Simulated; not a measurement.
# F on Cu(100): change of the work function

How does F on the hollow site change the work function of Cu(100) as the layer fills?

Main program and level: unnamed code; plane-wave DFT, PBE, built-in PAW, in the first sound run; inputs show where later runs differ.

## 1. The starting structure

The cell holds 4 atoms: 4 Cu. Its edges and angles: a = 2.553 Å, b = 2.553 Å, c = 23.415 Å, α = 90.0°, β = 90.0°, γ = 90.0°. Vacuum lies along c.

## 2. The clean slab

The bare slab comes first, as the zero from which every change is counted. The two lowest layers are held at bulk places and the upper ones relax. The dipole correction removes the false field that a one-sided slab makes across the periodic vacuum, so each face gets a flat vacuum level of its own.

Input file input.yaml:

```yaml
crystal:
  lattice:
    - [2.5526554801, 0.0, 0.0]
    - [0.0, 2.5526554801, 0.0]
    - [0.0, 0.0, 23.415]
  atoms:
    - { symbol: Cu, position: [0.5, 0.5, 0.3843689942] }
    - { symbol: Cu, position: [0.0, 0.0, 0.4614563314] }
    - { symbol: Cu, position: [0.5, 0.5, 0.5385436686] }
    - { symbol: Cu, position: [0.0, 0.0, 0.6156310058] }
kpoints:
  mp_grid: { grid: [12, 12, 1] }
hamiltonian:
  xc: pbe
scf:
  occupations: { method: fermi_dirac, width: 0.1 }
  convergence: { dr2_threshold: 1.0e-08 }
efield:
  axis: 3
  dipole_correction: true
  ramp_position: 0.97
  ramp_width: 0.06
relax:
  f_tol: 0.02
  max_steps: 60
  constraints: [{ sites: [0, 1] }]
output:
  write_potential: true
  write_density: true
  volumetric_format: npy
```

The run is started by

```bash
> dft run input.yaml --threads 4 --pin off --max-ram 12288MiB --backend cpu --events-out ev --progress --plain --runs-dir out
```

Numbers of over 12 decimals in the logs are rounded to 6 here.

Log:

```text
Engine: dft, x86_64-unknown-linux-gnu
Pseudopotentials: kind: paw
Pseudopotential: Cu, paw, valence charge 19, recommended cutoff 420 eV (normal), Cu.paw
Functional definition: PBE
  parameter kappa = 0.804
  parameter beta = 0.066725
  exchange = pbe_x(kappa = kappa, mu = beta*pi^2/3)
  correlation = pbe_c(beta = beta)
Crystal: 4 atoms, lattice volume = 152.573 Å³
Basis set: ecut = 420 eV, 3011 PW (Γ), exchange–correlation on 36×36×320 points (8 copies of the dense FFT grid, shifted against one another)
Bands: 46, of which v1, the nominal top of the filled ones, is band 38 counted from 1 (37 counted from 0)
Symmetry: 8 space group operations
k-points: 28 of 144
Non-local potential: Cu, projectors of the file, l = 0: 3, l = 1: 2, l = 2: 3, l = 3: 1
PAW form: soft (Blöchl's): semilocal exchange-correlation on the pseudo side does not see the compensation charge
PAW one-centre angular grid: Cu, 590 points (default); XC on 64 Gauss nodes
Initial density: superposition of atomic densities (neutral atoms: chi_scale 0, normalization atom), corrected by the library's trained network
Initial wavefunctions: pseudopotential atomic-orbital guess
Functional: x = pbe(κ = 0.804, μ = 0.219515), c = pbe(β = 0.066725)
SCF iter   1: F=—  HF=-26499.487320 eV  |F-HF|=—  |Δ(HF+E_count)|=         —  Δρ=1.44e-3  dr2=1.11e-2  ethr=1.77e-3  p=0.000 e·Å  D=5.79e-14 V/Å  ΔV_dip=-0.00 eV  dr2_dipole=9.35e-9  V_vac-E_F(+/−)=4.49/4.49 eV  ⟨swp⟩=8.7  Hψ=5648  notcnv=0  defer=4
efield: sawtooth ramp at fractional position 0.9700 (set: `efield.ramp_position`, or a place that a band, a saddle search or an elastic batch's reference lends), width 0.0600; the density the first Hamiltonian is built on has a dipole p = 0.000 e·Å; the dipole correction subtracts the counter field D = 5.79e-14 V/Å, which shifts the + side's vacuum level by -0.00 eV against the − side's; the planar-averaged density in the ramp window peaks in size at 3.2e-5 e/Å³
preconditioner: auto → LDOS  [metal: Δε(μ)=0.060 eV  Ē_g=8.062 eV  σ=0.100 eV  W_gap=0.15  n_scr=18 (ndim 8)  ℏωp=19.9 eV  f_vac=0.639  D(μ)=1.29/eV (n_scr^D=8)  β→1.0]
SCF iter   2: F=—  HF=-26499.492243 eV  |F-HF|=—  |Δ(HF+E_count)|=   4.92e-3  Δρ=1.83e-3  dr2=4.23e-3  ethr=1.46e-5  p=-0.000 e·Å  D=-6.14e-6 V/Å  ΔV_dip=0.00 eV  dr2_dipole=9.00e-8  V_vac-E_F(+/−)=4.58/4.58 eV  ⟨swp⟩=2.9  Hψ=2867  notcnv=0  defer=39
SCF iter   3: F=—  HF=-26499.491945 eV  |F-HF|=—  |Δ(HF+E_count)|=   2.98e-4  Δρ=1.46e-3  dr2=1.64e-3  ethr=5.57e-6  p=-0.000 e·Å  D=-3.99e-5 V/Å  ΔV_dip=0.00 eV  dr2_dipole=2.09e-7  V_vac-E_F(+/−)=4.57/4.57 eV  ⟨swp⟩=2.5  Hψ=2210  notcnv=0  defer=39
SCF iter   4: F=—  HF=-26499.491523 eV  |F-HF|=—  |Δ(HF+E_count)|=   4.22e-4  Δρ=1.91e-4  dr2=1.24e-4  ethr=2.16e-6  p=0.000 e·Å  D=2.29e-5 V/Å  ΔV_dip=-0.00 eV  dr2_dipole=3.74e-9  V_vac-E_F(+/−)=4.57/4.57 eV  ⟨swp⟩=2.0  Hψ=1832  notcnv=0  defer=39
SCF iter   5: F=—  HF=-26499.491528 eV  |F-HF|=—  |Δ(HF+E_count)|=   4.89e-6  Δρ=1.10e-4  dr2=2.44e-5  ethr=1.63e-7  p=-0.000 e·Å  D=-1.13e-5 V/Å  ΔV_dip=0.00 eV  dr2_dipole=1.49e-9  V_vac-E_F(+/−)=4.58/4.58 eV  ⟨swp⟩=2.1  Hψ=1761  notcnv=0  defer=39
SCF iter   6: F=—  HF=-26499.491522 eV  |F-HF|=—  |Δ(HF+E_count)|=   6.16e-6  Δρ=1.05e-4  dr2=1.04e-5  ethr=3.21e-8  p=0.000 e·Å  D=2.18e-5 V/Å  ΔV_dip=-0.00 eV  dr2_dipole=1.22e-8  V_vac-E_F(+/−)=4.58/4.58 eV  ⟨swp⟩=2.0  Hψ=1843  notcnv=0  defer=39
SCF iter   7: F=—  HF=-26499.491512 eV  |F-HF|=—  |Δ(HF+E_count)|=   1.00e-5  Δρ=2.78e-5  dr2=8.10e-7  ethr=1.37e-8  p=0.000 e·Å  D=4.92e-6 V/Å  ΔV_dip=-0.00 eV  dr2_dipole=2.22e-11  V_vac-E_F(+/−)=4.58/4.58 eV  ⟨swp⟩=2.1  Hψ=1730  notcnv=0  defer=39
SCF iter   8: F=—  HF=-26499.491526 eV  |F-HF|=—  |Δ(HF+E_count)|=   1.46e-5  Δρ=2.01e-5  dr2=4.10e-7  ethr=1.07e-9  p=0.000 e·Å  D=3.53e-6 V/Å  ΔV_dip=-0.00 eV  dr2_dipole=2.40e-9  V_vac-E_F(+/−)=4.58/4.58 eV  ⟨swp⟩=2.0  Hψ=1851  notcnv=0  defer=39
SCF iter   9: F=—  HF=-26499.491526 eV  |F-HF|=—  |Δ(HF+E_count)|=   1.27e-7  Δρ=8.58e-6  dr2=8.09e-8  ethr=5.39e-10  p=0.000 e·Å  D=5.29e-7 V/Å  ΔV_dip=-0.00 eV  dr2_dipole=3.77e-10  V_vac-E_F(+/−)=4.58/4.58 eV  ⟨swp⟩=2.0  Hψ=1812  notcnv=0  defer=39
SCF iter  10: F=-26499.491526 eV  HF=-26499.491526 eV  |F-HF|=5.54e-8  |Δ(HF+E_count)|=   3.79e-8  Δρ=1.15e-6  dr2=1.63e-9  ethr=1.32e-11  p=0.000 e·Å  D=2.43e-7 V/Å  ΔV_dip=-0.00 eV  dr2_dipole=8.16e-12  V_vac-E_F(+/−)=4.58/4.58 eV  ⟨swp⟩=8.1  Hψ=9207  notcnv=0
SCF 1 converged in 10 iterations: F = -26499.491526 eV  dr2 = 1.63e-9
  greatest PAW one-centre occupation: 1.000 electrons in one spin orbital (limit 2), on the Cu atom at site 3 (counted from 0), in its partial waves of l = 0
relax step   1: F+E_penalty+E_count = -26499.49152650 eV  Δ(F+E_penalty+E_count) = +0.000e0 eV  max|allowed force component| = 2.181e-1 eV/Å  Δτ_max = 0.0000 Å  (10 SCF iters, accepted)
Initial density: handed on by an earlier stage of this run
Initial wavefunctions: those handed on with the density
iter 1 solved again at ethr=4.94e-7 eV; its pass at ethr=3.10e-3 eV (dr2=3.76e-4 eV) is discarded
SCF iter   1: F=—  HF=-26499.493645 eV  |F-HF|=—  |Δ(HF+E_count)|=         —  Δρ=7.18e-4  dr2=3.81e-4  ethr=4.94e-7  p=0.000 e·Å  D=6.51e-7 V/Å  ΔV_dip=-0.00 eV  dr2_dipole=5.33e-7  V_vac-E_F(+/−)=4.58/4.58 eV  ⟨swp⟩=2.8  Hψ=4247  notcnv=0  defer=52
efield: sawtooth ramp at fractional position 0.9700 (set: `efield.ramp_position`, or a place that a band, a saddle search or an elastic batch's reference lends), width 0.0600; the density the first Hamiltonian is built on has a dipole p = 0.000 e·Å; the dipole correction subtracts the counter field D = 6.51e-7 V/Å, which shifts the + side's vacuum level by -0.00 eV against the − side's; the planar-averaged density in the ramp window peaks in size at 2.3e-5 e/Å³
preconditioner: auto → LDOS  [metal: Δε(μ)=0.090 eV  Ē_g=8.129 eV  σ=0.100 eV  W_gap=0.22  n_scr=18 (ndim 8)  ℏωp=19.9 eV  f_vac=0.638  D(μ)=1.28/eV (n_scr^D=8)  β→1.0]
SCF iter   2: F=—  HF=-26499.493463 eV  |F-HF|=—  |Δ(HF+E_count)|=   1.81e-4  Δρ=1.93e-4  dr2=8.92e-5  ethr=4.94e-7  p=0.000 e·Å  D=2.69e-4 V/Å  ΔV_dip=-0.01 eV  dr2_dipole=1.27e-5  V_vac-E_F(+/−)=4.58/4.58 eV  ⟨swp⟩=2.1  Hψ=2198  notcnv=0  defer=52
SCF iter   3: F=—  HF=-26499.493459 eV  |F-HF|=—  |Δ(HF+E_count)|=   4.11e-6  Δρ=1.84e-4  dr2=3.53e-5  ethr=1.17e-7  p=0.000 e·Å  D=1.03e-4 V/Å  ΔV_dip=-0.00 eV  dr2_dipole=5.88e-7  V_vac-E_F(+/−)=4.58/4.58 eV  ⟨swp⟩=2.0  Hψ=1859  notcnv=0  defer=52
SCF iter   4: F=—  HF=-26499.493454 eV  |F-HF|=—  |Δ(HF+E_count)|=   5.56e-6  Δρ=9.12e-5  dr2=8.65e-6  ethr=4.64e-8  p=0.000 e·Å  D=1.63e-4 V/Å  ΔV_dip=-0.00 eV  dr2_dipole=1.04e-7  V_vac-E_F(+/−)=4.58/4.58 eV  ⟨swp⟩=2.0  Hψ=1849  notcnv=0  defer=52
SCF iter   5: F=—  HF=-26499.493458 eV  |F-HF|=—  |Δ(HF+E_count)|=   4.49e-6  Δρ=2.20e-5  dr2=5.03e-7  ethr=1.14e-8  p=0.000 e·Å  D=1.56e-4 V/Å  ΔV_dip=-0.00 eV  dr2_dipole=1.16e-8  V_vac-E_F(+/−)=4.58/4.58 eV  ⟨swp⟩=2.0  Hψ=1786  notcnv=0  defer=52
SCF iter   6: F=—  HF=-26499.493458 eV  |F-HF|=—  |Δ(HF+E_count)|=   2.31e-7  Δρ=1.23e-5  dr2=1.50e-7  ethr=6.62e-10  p=0.000 e·Å  D=1.63e-4 V/Å  ΔV_dip=-0.00 eV  dr2_dipole=2.73e-9  V_vac-E_F(+/−)=4.58/4.58 eV  ⟨swp⟩=2.0  Hψ=1850  notcnv=0  defer=52
SCF iter   7: F=-26499.493458 eV  HF=-26499.493458 eV  |F-HF|=7.93e-9  |Δ(HF+E_count)|=   8.21e-8  Δρ=2.24e-6  dr2=5.35e-9  ethr=1.32e-11  p=0.000 e·Å  D=1.65e-4 V/Å  ΔV_dip=-0.00 eV  dr2_dipole=6.31e-12  V_vac-E_F(+/−)=4.58/4.58 eV  ⟨swp⟩=8.2  Hψ=9392  notcnv=0
SCF 2 converged in 7 iterations: F = -26499.493458 eV  dr2 = 5.35e-9
  greatest PAW one-centre occupation: 1.000 electrons in one spin orbital (limit 2), on the Cu atom at site 0 (counted from 0), in its partial waves of l = 0
relax step   2: F+E_penalty+E_count = -26499.49345845 eV  Δ(F+E_penalty+E_count) = -1.932e-3 eV  max|allowed force component| = 1.395e-1 eV/Å  Δτ_max = 0.0117 Å  (7 SCF iters, accepted)
SCF iter   1: F=—  HF=-26499.495289 eV  |F-HF|=—  |Δ(HF+E_count)|=         —  Δρ=1.19e-3  dr2=9.92e-4  ethr=1.36e-5  p=0.000 e·Å  D=1.65e-4 V/Å  ΔV_dip=-0.00 eV  dr2_dipole=3.15e-9  V_vac-E_F(+/−)=4.58/4.58 eV  ⟨swp⟩=3.2  Hψ=3121  notcnv=0  defer=52
efield: sawtooth ramp at fractional position 0.9700 (set: `efield.ramp_position`, or a place that a band, a saddle search or an elastic batch's reference lends), width 0.0600; the density the first Hamiltonian is built on has a dipole p = 0.000 e·Å; the dipole correction subtracts the counter field D = 1.65e-4 V/Å, which shifts the + side's vacuum level by -0.00 eV against the − side's; the planar-averaged density in the ramp window peaks in size at 2.2e-5 e/Å³
preconditioner: auto → LDOS  [metal: Δε(μ)=0.088 eV  Ē_g=8.129 eV  σ=0.100 eV  W_gap=0.21  n_scr=18 (ndim 8)  ℏωp=19.9 eV  f_vac=0.638  D(μ)=1.29/eV (n_scr^D=8)  β→1.0]
SCF iter   2: F=—  HF=-26499.494821 eV  |F-HF|=—  |Δ(HF+E_count)|=   4.68e-4  Δρ=3.85e-4  dr2=2.55e-4  ethr=1.31e-6  p=0.000 e·Å  D=5.86e-4 V/Å  ΔV_dip=-0.01 eV  dr2_dipole=3.47e-5  V_vac-E_F(+/−)=4.57/4.58 eV  ⟨swp⟩=2.0  Hψ=2546  notcnv=0  defer=52
SCF iter   3: F=—  HF=-26499.494792 eV  |F-HF|=—  |Δ(HF+E_count)|=   2.89e-5  Δρ=4.05e-4  dr2=1.71e-4  ethr=3.36e-7  p=0.000 e·Å  D=4.58e-4 V/Å  ΔV_dip=-0.01 eV  dr2_dipole=3.20e-6  V_vac-E_F(+/−)=4.57/4.58 eV  ⟨swp⟩=2.2  Hψ=2080  notcnv=0  defer=52
SCF iter   4: F=—  HF=-26499.494770 eV  |F-HF|=—  |Δ(HF+E_count)|=   2.21e-5  Δρ=6.85e-5  dr2=6.36e-6  ethr=2.25e-7  p=0.000 e·Å  D=4.56e-4 V/Å  ΔV_dip=-0.01 eV  dr2_dipole=2.49e-7  V_vac-E_F(+/−)=4.57/4.58 eV  ⟨swp⟩=2.0  Hψ=1803  notcnv=0  defer=52
SCF iter   5: F=—  HF=-26499.494796 eV  |F-HF|=—  |Δ(HF+E_count)|=   2.60e-5  Δρ=2.59e-5  dr2=9.68e-7  ethr=8.37e-9  p=0.000 e·Å  D=4.76e-4 V/Å  ΔV_dip=-0.01 eV  dr2_dipole=9.10e-8  V_vac-E_F(+/−)=4.57/4.58 eV  ⟨swp⟩=2.9  Hψ=1992  notcnv=0  defer=52
SCF iter   6: F=—  HF=-26499.494796 eV  |F-HF|=—  |Δ(HF+E_count)|=   1.95e-7  Δρ=7.49e-6  dr2=6.43e-8  ethr=1.27e-9  p=0.000 e·Å  D=4.75e-4 V/Å  ΔV_dip=-0.01 eV  dr2_dipole=4.68e-9  V_vac-E_F(+/−)=4.57/4.58 eV  ⟨swp⟩=2.0  Hψ=1717  notcnv=0  defer=52
SCF iter   7: F=—  HF=-26499.494796 eV  |F-HF|=—  |Δ(HF+E_count)|=   2.24e-7  Δρ=3.81e-6  dr2=1.47e-8  ethr=1.32e-11  p=0.000 e·Å  D=4.89e-4 V/Å  ΔV_dip=-0.01 eV  dr2_dipole=1.13e-10  V_vac-E_F(+/−)=4.57/4.58 eV  ⟨swp⟩=9.8  Hψ=8995  notcnv=0
SCF iter   8: F=—  HF=-26499.494796 eV  |F-HF|=—  |Δ(HF+E_count)|=   7.59e-8  Δρ=3.61e-6  dr2=1.52e-8  ethr=1.32e-11  p=0.000 e·Å  D=4.94e-4 V/Å  ΔV_dip=-0.01 eV  dr2_dipole=3.72e-10  V_vac-E_F(+/−)=4.57/4.58 eV  ⟨swp⟩=9.1  Hψ=8386  notcnv=0
SCF iter   9: F=-26499.494796 eV  HF=-26499.494796 eV  |F-HF|=1.20e-9  |Δ(HF+E_count)|=   1.28e-8  Δρ=1.23e-6  dr2=2.58e-9  ethr=1.32e-11  p=0.000 e·Å  D=4.96e-4 V/Å  ΔV_dip=-0.01 eV  dr2_dipole=1.01e-10  V_vac-E_F(+/−)=4.57/4.58 eV  ⟨swp⟩=6.8  Hψ=8432  notcnv=0
SCF 3 converged in 9 iterations: F = -26499.494796 eV  dr2 = 2.58e-9
relax step   3: F+E_penalty+E_count = -26499.49479638 eV  Δ(F+E_penalty+E_count) = -1.338e-3 eV  max|allowed force component| = 2.096e-3 eV/Å  Δτ_max = 0.0196 Å  (9 SCF iters, accepted)
NSCF: frozen V_eff on 28 k-points
the band table was solved once a step of the walk had ended and its energy, with any forces and stress, was formed, with the checks that follow a solve (6803 applications of the Hamiltonian). They found nothing against the state; the energy, forces and stress were not computed again (output.eigenvalues in the input reference)
WARN: The output density's exchange-correlation potential varies sharply where the density is thin. Do not read a vacuum level from v_tot or v_xc, or from such a field of the output density. On a cell that repeats whose density bears no net charge and no dipole along the vacuum's axis use v_es (v_loc + v_h of the components); under efield.dipole_correction with no amplitude use v_es + v_field, which holds any externa [...]
SCF converged after 9 iterations
Free energy (F): -26499.494796 eV
Harris-Foulkes:  -26499.494796 eV  (|F-HF|=1.20e-9)
Internal energy: -26499.450325 eV  (E = F + TS)
E sigma→0 (E₀):  -26499.472561 eV
Entropy (-TS):   -0.044472 eV (-11.118 meV/atom)
Fermi energy:    2.077824 eV
Dipole field:    D = 0.000480 V/Å  (p = 0.000405 e·Å, saw-weighted, corrected)
Work function:   Φ+ = 4.5707 eV   Φ− = 4.5819 eV
Levels:          The Fermi level and band energies are counted from a zero that moves with the ramp; work functions are not
--- Per-component energies (eV) ---
  E_band       = -2536.166482
  E_kinetic    = 1198.309529
  E_local      = -168854.319009  (includes V_loc(G=0)·N_el)
  E_nonlocal   = 1567.140430
  E_hartree    = 82915.851882
  E_xc         = -355.051920
  E_vxc        = -457.887175  (∫ρ·V_xc dr)
  E_paw        = -6658.907342  (= ΣΔE_a)
  E_vpaw       = -1821.114879  (= ΣTr[D̂ρ^β])
  E_aug_tail   = 0.001125  (compensation charges beyond the density's cutoff)
  E_efield     = 0.000000  (sawtooth field / dipole correction)
  E_vefield    = -0.000313  (∫n·V_field dr)
  E_ewald      = 63687.524979
  E_smearing   = -0.044472  (= −TS)
  E_closure    = -0.000000  (closes the sum)
  Σ components = -26499.494796   (vs F -26499.494796, Δ=0.00e0)
--- Forces (eV/Å), atoms counted from 1 ---
  atom   1  Cu     0.00000000     0.00000000     0.10441412
  atom   2  Cu    -0.00000000     0.00000000    -0.10661308
  atom   3  Cu     0.00000000     0.00000000     0.00010998
  atom   4  Cu    -0.00000000     0.00000000     0.00209610
  max |Σ_I F_I| component: 7.12e-6 eV/Å
--- Band table (eV; the first three rows and the last of 28) ---
  k-point 0: bands = [... 34 lower, 0.3997, 0.6183, 0.6474, 0.6474, 0.6479, 1.6164, 3.1949, 6.4525, ... 4 higher]
  k-point 1: bands = [... 34 lower, 0.4671, 0.5052, 0.5494, 0.6055, 0.6780, 1.9009, 3.5303, 6.6065, ... 4 higher]
  k-point 2: bands = [... 34 lower, 0.4625, 0.4862, 0.5546, 0.6159, 0.6727, 2.5350, 4.3478, 7.0666, ... 4 higher]
  k-point 27: bands = [... 34 lower, 1.0039, 1.0231, 4.5597, 4.5597, 6.7457, 6.7457, 9.5125, 9.5174, ... 4 higher]
--- Relaxed structure (3 steps of the walk, 3 accepted, 0 SCFs on fresh bases) ---
  F+E_penalty+E_count = -26499.49479638 eV   max|allowed force component| = 2.096e-3 eV/Å
  atoms:
    - { symbol: Cu, position: [0.5, 0.5, 0.384369] }
    - { symbol: Cu, position: [0.0, 0.0, 0.461456] }
    - { symbol: Cu, position: [0.5, 0.5, 0.539882] }
    - { symbol: Cu, position: [0, 0.0, 0.615758] }
```

It took 14 s on 4 threads of Intel Xeon Platinum 8124M at 3.00GHz (Skylake/Cascade Lake), shared host; peak memory 0.56 GiB; 53 s of CPU time.

Step by step:

```tsv
step	energy less that of the first step (eV)	largest force component (eV/Å)
1	0.0000	0.2181
2	-0.0019	0.1395
3	-0.0033	0.0021
```

The run keeps the 8 symmetry operations that it works with, so distortions that break them were not tested.

The atoms that moved most (Å):

```tsv
atom	dx	dy	dz	length
Cu3	0.000	0.000	0.031	0.031
```

The relaxed structure:

```cif
data_structure
_symmetry_space_group_name_H-M 'P 1'
_symmetry_Int_Tables_number 1
_cell_length_a 2.5527
_cell_length_b 2.5527
_cell_length_c 23.4150
_cell_angle_alpha 90.000
_cell_angle_beta 90.000
_cell_angle_gamma 90.000
_cell_volume 152.57
loop_
_atom_site_label
_atom_site_type_symbol
_atom_site_fract_x
_atom_site_fract_y
_atom_site_fract_z
_atom_site_occupancy
Cu1 Cu 0.50000 0.50000 0.38437 1
Cu2 Cu 0.00000 0.00000 0.46146 1
Cu3 Cu 0.50000 0.50000 0.53988 1
Cu4 Cu 0.00000 0.00000 0.61576 1
```

This step gave:

* energy at zero smearing: -26499.4726 eV
* work function, upper face: 4.571 eV
* dipole along the normal: 4.05e-4 e·Å

Running mean over 1.805 Å of the planar mean; the ramp of the sawtooth is left out. Electron's electrostatic potential energy less the Fermi level against z:

```tsv
z (Å)	electron's electrostatic potential energy less the Fermi level (eV)
3.0	4.58
3.5	4.58
4.0	4.58
4.5	4.58
5.0	4.58
5.5	4.57
6.0	4.54
6.5	4.45
7.0	4.10
7.5	2.70
8.0	-1.44
8.5	-6.20
9.0	-8.30
9.5	-8.63
10.0	-8.72
10.5	-8.78
11.0	-8.72
11.5	-8.54
12.0	-8.55
12.5	-8.77
13.0	-8.94
13.5	-9.00
14.0	-8.80
14.5	-8.20
15.0	-5.53
15.5	-0.619
16.0	3.08
16.5	4.18
17.0	4.46
17.5	4.54
18.0	4.56
18.5	4.57
19.0	4.57
19.5	4.57
20.0	4.57
```

The relaxation took 3 steps and lowered the energy by 0.0033 eV; the largest force on the free atoms ends at 0.0021 eV/Å.

The work function of the upper face is 4.57 eV.

(Continued in part 2 of 4.)

[Logs are printed without paths, hosts, clocks, repeated set-up lines and the standing remarks that a program may print on its own settings, such as how far it seeks lower states.]

[Hosts, paths, dates, database ids (printed as entryN), source tags and the programs' standing remarks are cut or masked in the printed files.]

[Maps of the electrostatic potential energy from the program leave out the sawtooth potential of an applied field or a dipole correction, so their vacuum need not be flat; planar profiles and work functions include it.]
